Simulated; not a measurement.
# Calculated records

### Twisted 1T-MgBr2 bilayer, 21.79° (42 atoms): cost and accuracy of settings

The cell holds 42 atoms: 14 Mg and 28 Br. Cell: a = 10.107 Å, b = 10.107 Å, c = 21.120 Å, α = 90.0°, β = 90.0°, γ = 120.0°. It derives from MgBr2 (1T-MgBr2). 1T-MgBr2 (a = 3.82 A) under 1T-MgBr2 (a = 3.82 A), bilayer, commensurate cell of 7 unit cells a layer, twist 21.79 deg; facing atoms 3.12 A apart; 12 A of vacuum; flat layers, displaced by a Gaussian of 0.01 A. Regions: layer 1, 21 atoms (7 Mg and 14 Br); layer 2, 21 atoms (7 Mg and 14 Br). Vacuum lies along c.

| Quantity | Value |
| --- | --- |
| method | Kohn-Sham DFT, PBE+D3(BJ), PAW (set soft_2), plane waves (and 4 further levels or steps) |
| program | unnamed code |
| settings of one run | cutoff 420 eV, 1×1×1 k-mesh, fixed occupations, threads 4, repeats 1×1×1 |
| cost | 10 runs, 94 s in all on 4 threads of AMD EPYC 9R45, shared host (the runs of this entry) |
| notes | One k-point samples the zone, so gaps and level spacings can miss the band edges. The program’s warnings: xc potential rough in thin density. The potential stands 7.25 eV above the highest filled level over the upper face and 7.23 eV under the lower one, a reading of the ionisation potential at this level on the run’s k-points, but a rough one: there is no dipole correction, and the values are taken inside the vacuum, not at the faces. The geometry was built by rule, was displaced at random and isn’t relaxed at this level: its force components are 0.11 eV/Å r.m.s. |
| free energy per atom | -2498.4311 eV/atom |
| r.m.s. force component | 0.1107 eV/Å |
| spacing of highest filled and lowest empty level | 4.637 eV |
| potential in mid-vacuum, over the Fermi level | 7.244 eV |
| wall time of the 10 DFT runs | 94 s |

Tightening the reference moves its forces by 1.1 % with cutting off the images along the normal and 4.0e-4 % with the preset high at the same cutoff, so it isn't converged in the treatment of images. No finished run tests a higher cutoff or a denser k-mesh on its own, so convergence there is open. Of the other numerical variants, cutoff 300 eV (0.40 %) stays within 1 % of the reference; cutoff 200 eV (5.1 %) lies over 1 %. Accuracy high had no effect here: forces stay within 0.002 meV/Å and the energy within 0.002 meV/atom.

[Hosts, paths, dates, database ids (printed as entryN), source tags and the programs' standing remarks are cut or masked in the printed files.]
